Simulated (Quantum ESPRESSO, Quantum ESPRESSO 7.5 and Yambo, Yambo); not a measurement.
# SnI2 (1T monolayer): Bethe-Salpeter spectra with Yambo

Wanted: excitons and ε₂ of SnI2 (1T monolayer), with cost.

Main program and level: Quantum ESPRESSO 7.5 and Yambo 5.3.0; PBE and many-body steps on it, plane waves.

## Step 1: The starting structure

The cell holds 3 atoms: 1 Sn and 2 I. Cell: a = 4.579 Å, b = 4.579 Å, c = 16.000 Å, α = 90.0°, β = 90.0°, γ = 120.0°. Vacuum lies along c.

The structure was relaxed with PBE. The runs that relaxed it are not among those shown. Spin-orbit coupling is left out unless a step names it.

## Step 2: Empty states on the mesh, 6×6×1 mesh, 172 bands

This step: Quantum ESPRESSO 7.5; DFT, PBE, plane waves, norm-conserving pseudopotentials.

The sums over transitions need many empty states on a uniform mesh; this step solves for them.

Contents of pw.in:

```
&control
  calculation = 'nscf'
  prefix = 'x'
  outdir = 'o'
  pseudo_dir = 'pseudo'
/
&system
  ibrav = 0
  nat = 3
  ntyp = 2
  ecutwfc = 84.0
  nbnd = 172
  force_symmorphic = .true.
/
&electrons
  conv_thr = 1e-9
  electron_maxstep = 80
  diago_full_acc = .true.
  diago_thr_init = 5e-6
/
ATOMIC_SPECIES
  Sn 118.71 Sn.upf
  I 126.9 I.upf
CELL_PARAMETERS angstrom
  4.5785709491 0.0000000002 0.0000000000
  -2.2892854747 3.9651587548 0.0000000000
  0.0000000000 0.0000000000 16.0000000000
ATOMIC_POSITIONS crystal
  Sn 0.0000000000 0.0000000000 0.5000000000
  I 0.3333333333 0.6666666667 0.6153960263
  I 0.6666666667 0.3333333333 0.3846039737
K_POINTS automatic
  6 6 1 0 0 0
```

Command:

```
> OMP_NUM_THREADS=1 mpirun -n 4 pw.x -nk 4 -in pw.in > pw.out
```

The log of the run:

```text
Program PWSCF v.7.5 starts

     This program is part of the open-source Quantum ESPRESSO suite
     for quantum simulation of materials; please cite
         "P. Giannozzi et al., J. Phys.:Condens. Matter 21 395502 (2009);
         "P. Giannozzi et al., J. Phys.:Condens. Matter 29 465901 (2017);
         "P. Giannozzi et al., J. Chem. Phys. 152 154105 (2020);
     in publications or presentations arising from this work. More details at

     Atomic positions and unit cell read from directory:
     o/x.save/

     Message from routine setup:
[...]
15.6135  15.7758  16.3381  16.5247  16.6922  17.0156  17.0632  17.4949
     [... 10 further rows ...]
    32.8134  32.9962  33.0787  33.4589  33.5949  33.5997  33.9934  34.1449
    34.2204  34.3534  34.6955  34.8221

          k = 0.0000-0.5774 0.0000 ( 25470 PWs)   bands (ev):

     [... further k-points ...]

     highest occupied, lowest unoccupied level (ev):    -0.8215    1.2571

     XML data file, pseudopotentials, collected wavefunctions

=------------------------------------------------------------------------------=
   JOB DONE.
=------------------------------------------------------------------------------=
```

Wall time 2.7 min (4 MPI ranks of Arm Neoverse V1, shared host); peak memory 1.9 GiB; 11 min of CPU time.

Numbers from this step:

- gap: 2.079 eV
- k of the valence top: 0.1667, 0.1667, 0
- k of the conduction bottom: 0, 0, 0
- least direct gap: 2.441 eV
- k points computed: 7
- lowest point of the top converged band, above the valence top: 34.80 eV

On this mesh the gap is 2.079 eV.

The density comes from a self-consistent run that is not shown.

## Step 3: Conversion and set-up

This step: Yambo 5.3.0; conversion and set-up on PBE, plane waves, norm-conserving pseudopotentials.

The states are converted to the many-body program's format and the q mesh is built.

Command:

```
> (cd o/x.save; p2y > p2y.log; mv SAVE ../..); yambo > setup.log
```

The log of the run:

```text
 Yambo, version 5.3.0

 [02] CORE Variables Setup
 =========================

  [02.01] Unit cells
  ==================

  Cell kind             :  HCP
  Atoms in the cell     :  Sn  I
  number of Sn atoms    :  1
  number of I  atoms    :  2

  List of atomic masses
  Mass of Sn    :  118.7100
  Mass of I     :  126.9000

  List of atomic coordinates    : [cc]
  Sn1       :   0.00000   0.00000  15.11781  order 1
  I1       : -0.62159E-09   4.9954       18.607      order 2
  I2       :   4.32612   2.49769  11.62874  order 3

[...]
BZ  Q-points                                      :   36

 K/Q-points units:
 rlu = crystal or reduced units; cc = cartesian coordinates; iku = interal k-units

 Q [1]          [rlu]:  0.000000  0.000000  0.000000
 Q [2]          [rlu]:  0.17825E-17  0.16667       0.0000
 Q [3]          [rlu]:  0.35651E-17  0.33333       0.0000
 Q [4]          [rlu]: -0.53476E-17 -0.50000       0.0000
 Q [5]          [rlu]:  0.166667  0.166667  0.000000
 Q [6]          [rlu]:  0.166667  0.333333  0.000000
 Q [7]          [rlu]:  0.333333  0.333333  0.000000

  [03.01] X indexes
  =================

   [03.01.01] Sigma indexes
   ========================

 [06] Game Over & Game summary
```

## Step 4: Screening and self-energy, 6×6×1 mesh, 172 bands, screening to 108.8 eV

G0W0 replaces the xc potential by the self-energy, built once from these orbitals. Only a window of levels is corrected, while the sums run over the empty bands that the input names.

This step: G0W0 on PBE, plane waves, norm-conserving pseudopotentials.

Contents of gw1.in:

```
HF_and_locXC
gw0
dyson
ppa
em1d
rim_cut
rim_w
RandQpts= 3000000
RandGvec= 100 RL
CUTGeo= "slab z"
RandGvecW= 9 RL
EXXRLvcs= 84 Ry
VXCRLvcs= 336 Ry
Chimod= "HARTREE"
% BndsRnXp
 1 | 172 |
%
NGsBlkXp= 8 Ry
% LongDrXp
 1 | 1 | 0 |
%
% GbndRnge
 1 | 172 |
%
DysSolver= "n"
ExtendOut
PPAPntXp= 27.21138 eV
% QPkrange
 5 | 5 | 35 | 38 |
 1 | 1 | 35 | 38 |
%
```

Command:

```
> OMP_NUM_THREADS=2 mpirun -n 2 yambo -F gw1.in -J gw1 -C gw1 > gw1.log
```

The log of the run:

```text
 Yambo, version 5.3.0

 [02] CORE Variables Setup
 =========================

  [... cell, symmetries and grids as in the set-up ...]

  [02.05] Energies & Occupations
  ==============================

  [X] === General ===
  [X] Electronic Temperature                        :  0.000000  0.000000 [eV K]
  [X] Bosonic    Temperature                        :  0.000000  0.000000 [eV K]
  [X] Finite Temperature mode                       : no
  [X] El. density                                   :  0.24787E+24 [cm-3]
[...]
QP @ state[ 1 ] b range                          :   35   38
  QP @ state[ 2 ] K range                          :   5   5
  QP @ state[ 2 ] b range                          :   35   38
  GF energies kind                                 : Perdew, Burke & Ernzerhof(X)+Perdew, Burke & Ernzerhof(C)
  GF WF`s kind                                     : Perdew, Burke & Ernzerhof(X)+Perdew, Burke & Ernzerhof(C)
  Xs energies kind                                 : Perdew, Burke & Ernzerhof(X)+Perdew, Burke & Ernzerhof(C)
  Xs WF`s kind                                     : Perdew, Burke & Ernzerhof(X)+Perdew, Burke & Ernzerhof(C)

 [14] Game Over & Game summary
```

Numbers from this step:

```
G0W0 gap on the points computed              : 3.358 eV
starting gap on the mesh                     : 2.079 eV
k of the valence top                         : 0.1667, 0.1667, 0
k of the conduction bottom                   : 0, 0, 0
least direct G0W0 gap on the computed points : 3.780 eV
```

The gap on the mesh goes from 2.08 eV to 3.36 eV, a correction of +1.28 eV.

The gap opens by 1.279 eV; the next steps shift the empty bands rigidly by 1.339 eV, the correction at the start's least direct gap.

## Step 5: Excitons

Optical absorption needs the electron-hole interaction, solved here in a basis of vertical transitions on the mesh.

This step: Bethe-Salpeter equation on PBE with a scissors shift, plane waves, norm-conserving pseudopotentials.

Contents of bse2.in:

```
optics
bss
bse
em1s
dipoles
rim_cut
rim_w
RandQpts= 3000000
RandGvec= 100 RL
CUTGeo= "slab z"
RandGvecW= 9 RL
Chimod= "HARTREE"
BSKmod= "SEX"
BSEmod= "resonant"
BSSmod= "d"
BSENGexx= 30 Ry
BSENGBlk= 4 Ry
% BSEQptR
 1 | 1 |
%
% BSEBands
 31 | 39 |
%
% BEnRange
 0 | 6 | eV
%
% BDmRange
 0.05 | 0.05 | eV
%
BEnSteps= 121
% BLongDir
 1 | 0 | 0 |
%
% BndsRnXs
 1 | 70 |
%
NGsBlkXs= 4 Ry
% LongDrXs
 1 | 1 | 0 |
%
% KfnQP_E
 1.339 | 1.0 | 1.0 |
%
WRbsWF
FFTGvecs= 38 Ry
```

Command:

```
> OMP_NUM_THREADS=2 mpirun -n 2 yambo -F bse2.in -J bse2 -C bse2 > bse2.log
```

The log of the run:

```text
 Yambo, version 5.3.0

 [02] CORE Variables Setup
 =========================

  [... cell, symmetries and grids as in the set-up ...]

  [02.05] Energies & Occupations
  ==============================

  [X] === General ===
  [X] Electronic Temperature                        :  0.000000  0.000000 [eV K]
  [X] Bosonic    Temperature                        :  0.000000  0.000000 [eV K]
  [X] Finite Temperature mode                       : no
  [X] El. density                                   :  0.24787E+24 [cm-3]
  [X] Fermi Level                                   : -0.821484 [eV]

  [X] === Gaps and Widths ===
  [X] Conduction Band Min                           :  2.078552 [eV]
  [X] Valence Band Max                              :  0.000000 [eV]
  [X] Filled Bands                                  :   36
  [X] Empty Bands                                   :   37  172
  [X] Direct Gap                                    :  2.441304 [eV]
  [X] Direct Gap localized at k                     :  1
  [X] Indirect Gap                                  :  2.078552 [eV]
  [X] Indirect Gap between kpts                     :   5   1
  [X] Last valence band width                       :  0.565941 [eV]
  [X] 1st conduction band width                     :  1.473940 [eV]

 [03] Transferred momenta grid and indexing
 ==========================================

 [BZ sampling] Q-grid is User defined and/or read from the database

 IBZ Q-points                                      :   7
 BZ  Q-points                                      :   36

 K/Q-points units:
 rlu = crystal or reduced units; cc = cartesian coordinates; iku = interal k-units

 Q [1]          [rlu]:  0.000000  0.000000  0.000000
 Q [2]          [rlu]:  0.17825E-17  0.16667       0.0000
 Q [3]          [rlu]:  0.35651E-17  0.33333       0.0000
 Q [4]          [rlu]: -0.53476E-17 -0.50000       0.0000
 Q [5]          [rlu]:  0.166667  0.166667  0.000000
 Q [6]          [rlu]:  0.166667  0.333333  0.000000
 Q [7]          [rlu]:  0.333333  0.333333  0.000000

  [03.01] X + BSE indexes
  =======================

   [03.01.01] Sigma indexes
   ========================

 [04] Coloumb potential Random Integration (RIM)
 ===============================================

 Performing RIM of v_slab

  [04.01] RIM initialization
  ==========================

  * Diagonal components only detected *

  8 x (sBL volume)        :  0.028120 [a.u.]
  sBZ random points       :  3000000
  Points outside the sBZ  :  24000829
  RL volume               :  0.126541 [a.u.]
  Integrated volume       :  0.126537 [a.u.]

  [04.02] RIM integrals
  =====================

  Gamma point sphere radius             :  0.032815 [a.u.]
  Points outside the sphere             :  2398884
  [Int_sBZ(q=0) 1/q^2]*(Vol_sBZ)^(-1/3) =:  7.410369
                                 should be <:  7.795600

  Summary of Coulomb integrals for non-metallic bands |Q|[au] RIM/Bare

  Q [1] 0.100000E-4 0.950584 * Q [2] 0.139756 0.964395
  Q [5] 0.242064 1.013996 * Q [3] 0.279511 1.016847
  Q [6] 0.369759 1.015623 * Q [4] 0.419267 1.013504
  Q [7] 0.484128 1.010954
  Non-periodic chartesian directions : none
  Optical renormalization            :  30.23562 [au]
  Polarizability dimension           : length

 [05] Coloumb potential CutOffslab
 =================================

 Cut directionsZ
 Slab Cutoff:Z
 Symmetry test passed : yes

 [06] External/Internal QP corrections
 =====================================

 [QP_apply] Action to be applied: USER defined scissor

  [06.01]  QP corrections report
  ==============================

  [K+QP] === General ===
  [K+QP] Electronic Temperature                     :  0.000000  0.000000 [eV K]
  [K+QP] Bosonic    Temperature                     :  0.000000  0.000000 [eV K]
  [K+QP] Finite Temperature mode                    : no
  [K+QP] El. density                                :  0.24787E+24 [cm-3]
  [K+QP] Fermi Level                                :  0.000000 [eV]

  [K+QP] === Gaps and Widths ===
[...]
[WARNING] [r,Vnl^pseudo] included in position and velocity dipoles.

  [WARNING] In case H contains other non local terms, these are neglected

 [08] Static Dielectric Matrix
 =============================

 [WR./bse2//ndb.em1s]------------------------------------------------------------
  Brillouin Zone Q/K grids (IBZ/BZ)                :    7   36    7   36
  RL vectors                                       :   7805 [WF]
  Coulomb cutoff potential                         : slab z
  Electronic Temperature                           :  0.000000 [K]
  Bosonic    Temperature                           :  0.000000 [K]
  Static diel. fun.  energies                      : Perdew, Burke & Ernzerhof(X)+Perdew, Burke & Ernzerhof(C)
  wavefunctions                                    : Perdew, Burke & Ernzerhof(X)+Perdew, Burke & Ernzerhof(C)
  Global Gauge                                     : length
  X matrix size                                    :  277
  X band range                                     :    1   70
  X e/h energy range                               : -1.000000 -1.000000 [eV]
  X Time ordering                                  : T
  X Hxc Kernel                                     : HARTREE
  X Drude frequency                                :  0.000000  0.000000
  X poles                                          :  100.0000 [o/o]
  RL vectors in the sum                            :   7805
  [r,Vnl] included                                 : yes
  Field direction                                  :  0.707107E-5  0.707107E-5   0.00000
  BZ energy Double Grid                            : no
  BZ energy DbGd points                            : 0
  BZ Q point size factor                           : -1.000000
  X Optical Averaged directions                    : none

 [09] Bethe Salpeter Equation driver
 ===================================

 [WARNING] Coulomb cutoff at q=0. Default/Suggested Lkind= bar

  [09.01] Bethe Salpeter Equation @q1
  ===================================

   [09.01.01] Transition pre-analysis @q1
   ======================================

   [09.01.02] Transition Groups build-up @q1
   =========================================

   [BSK] Transition groups (total):  14
   [BSK] Size (resonant):   648
   [BSK]         (total):   648
   [BSK] N. of matrices :  1

   [09.01.03] Loading Dipoles @q1
   ==============================

   [09.01.04] Independent Particles properties @q1
   ===============================================

   Optical renormalization       :  30.23562 [a.u.]
   Polarizability dimension      : length

   ==========================================================

   [BSE] Exchange components :   5423
   [BSE] Correlation components :   277  1281

    [09.01.05.01] RIM-W interpolation
    =================================

    [WARNING] RIM-W works only for 2D semiconductors with slab cutoff
    Found compatible q grid: 2D
    q_min[ 1 ]:  0.16667      0.41346E-12   0.0000     [rlu]
     0.166667  0.083333  0.000000 [iku]
    q_min[ 2 ]:  0.22525E-11  0.16667       0.0000     [rlu]
    -0.61541E-11  0.16667       0.0000     [iku]
    G-vectors :   9
    G-vectors loaded:   61
    Number of interpolated frequencies:  1

    Evaluating coefficients q = 0

    [09.01.05.02] RIM-W integrals
    =============================

    8 x (sBL volume)        :  0.028120 [a.u.]
    sBZ random points       :  3000000
    Points outside the sBZ  :  24000829
    RL volume               :  0.126541 [a.u.]
    Integrated volume       :  0.126537 [a.u.]

    [09.01.05.03] RIM integrals
    ===========================

    Comparison between head Wc = W - v averages: < Wc > [au] RIM-W/RIM

     < -Wc [Q = 1] > 0.221238E-1 0.209150E-4 * < -Wc [Q = 2] > 0.004720 0.004590
     < -Wc [Q = 3] > 0.977155E-3 0.963412E-3 * < -Wc [Q = 4] > 0.345698E-3 0.342928E-3
     < -Wc [Q = 5] > 0.001390 0.001368 * < -Wc [Q = 6] > 0.479509E-3 0.474918E-3
     < -Wc [Q = 7] > 0.229328E-3 0.227696E-3

    Comparison between head Wc = W - v averages: < Wc > [au] RIM-W/RIM

     < -Wc [G = 1,G`=0] > 0.221238E-1 0.209150E-4 * < -Wc [G = 2,G`=0] >-0.001219 0.000000
     < -Wc [G = 3,G`=0] >-0.001219 0.000000 * < -Wc [G = 4,G`=0] >-0.303214E-4  0.00000
     < -Wc [G = 5,G`=0] >-0.303469E-4  0.00000 * < -Wc [G = 6,G`=0] > 0.110208E-3  0.00000
     < -Wc [G = 7,G`=0] > 0.110235E-3  0.00000 * < -Wc [G = 8,G`=0] >-0.109636E-4  0.00000
     < -Wc [G = 9,G`=0] >-0.109641E-4  0.00000

    [09.01.05.04] Screened interaction header I/O
    =============================================

    [09.01.05.05] Main kernel loop
    ==============================

    [09.01.05.06] Wave-Function Phases
    ==================================

    [BSE] WF phases found       :  73.80952 [o/o]

   [09.01.06] BSE solver(s) @q1
   ============================

   [09.01.07] Diago Solver @q1
   ===========================

 [12] Game Over & Game summary
```

This step gave:

```
transitions in the window                                      : 648
direct gap of the transition levels                            : 3.780 eV
lowest state                                                   : 2.833 eV
first strong exciton (over a fiftieth of the strongest listed) : 2.937 eV
binding of the lowest state below the direct gap               : 0.9473 eV
```

The lowest state lies at 2.833 eV, 0.947 eV under the direct gap.

Lines within 3 meV are set at the lowest of them, and the highest group, which the list may cut short, is left out. Lines of the exciton spectrum (strongest = 100):

| position (eV) | lines merged | strength, relative |
| --- | --- | --- |
| 2.833 | 1 | 0.0 |
| 2.899 | 2 | 0.0 |
| 2.937 | 2 | 39 |
| 2.964 | 1 | 0.0 |
| 3.016 | 1 | 0.0 |
| 3.271 | 2 | 100 |
| 3.317 | 1 | 0.0 |
| 3.354 | 2 | 0.0 |
| 3.373 | 2 | 0.0 |
| 3.394 | 2 | 0.0 |
| 3.438 | 1 | 0.0 |
| 3.450 | 3 | 0.8 |
| 3.462 | 2 | 3.1 |
| 3.524 | 1 | 0.0 |

The Im polarisability of the sheet has structure finer than the step of the table below, so its rows give means over 0.2 eV, whole bins alone (the curve runs from 0 to 6 eV). Peaks (eV: height): BSE 2.95: 34.0, 3.25: 74.3, 3.70: 30.3; no electron-hole interaction 3.90: 6.64, 4.35: 20.8, 4.80: 31.1, 5.15: 27.1, 5.95: 23.6.

Sheet polarisability (bohr); field along x; broadening 0.05 eV; transition window only. Limits: finite bands, cutoff and mesh; no spin-orbit coupling; exciton not shown settled in the k mesh. Im polarisability of the sheet against photon energy; means over each step:

| photon energy (eV) | BSE | no electron-hole interaction |
| --- | --- | --- |
| 0.2 | 0.0506 | 0.0225 |
| 0.4 | 0.0577 | 0.0245 |
| 0.6 | 0.0664 | 0.0268 |
| 0.8 | 0.0773 | 0.0295 |
| 1.0 | 0.0912 | 0.0326 |
| 1.2 | 0.109 | 0.0362 |
| 1.4 | 0.134 | 0.0405 |
| 1.6 | 0.168 | 0.0456 |
| 1.8 | 0.217 | 0.0518 |
| 2.0 | 0.294 | 0.0594 |
| 2.2 | 0.427 | 0.0689 |
| 2.4 | 0.693 | 0.0810 |
| 2.6 | 1.43 | 0.0970 |
| 2.8 | 7.79 | 0.119 |
| 3.0 | 19.3 | 0.150 |
| 3.2 | 39.4 | 0.198 |
| 3.4 | 22.9 | 0.282 |
| 3.6 | 16.7 | 0.491 |
| 3.8 | 18.9 | 2.40 |
| 4.0 | 7.71 | 3.03 |
| 4.2 | 6.19 | 3.77 |
| 4.4 | 7.24 | 18.3 |
| 4.6 | 6.78 | 13.9 |
| 4.8 | 2.97 | 20.2 |
| 5.0 | 3.28 | 17.7 |
| 5.2 | 1.26 | 20.6 |
| 5.4 | 0.581 | 8.98 |
| 5.6 | 0.516 | 8.96 |
| 5.8 | 0.426 | 9.61 |

## Step 6: Outcome

```json
{"excitons": "lowest state 2.833 eV (not settled in the k mesh)"}
```

In words: On the 6×6×1 mesh the lowest exciton lies at 2.833 eV, 0.947 eV below the direct gap. That state is dark or weak; the first strong one lies at 2.937 eV. Bindings below are those of the lowest state. A rigid shift treats all transitions alike. In the G0W0 table the openings from the upper filled bands to the empty bands at the same k run from +1.34 to +1.69 eV (median +1.48), where the shift is +1.34 eV, so peaks stand off by such differences. Lines within a few meV of each other can be one level split by numerical noise, or distinct levels. Screening is static and electronic alone, and only transitions inside the band window count. The many-body steps are scalar-relativistic: spin-orbit coupling is not in them.

[Paths, hosts, dates, memory and timing lines, banners, echoed tables and standing remarks are left out of the program output.]

[Logs are printed without paths, hosts, clocks, repeated set-up lines and the standing remarks that a program may print on its own settings, such as how far it seeks lower states.]

[Runs of the session that timed out or met a known fault of the program may be left out.]

[Hosts, paths, dates, database ids (printed as entryN), source tags and the programs' standing remarks are cut or masked in the printed files.]
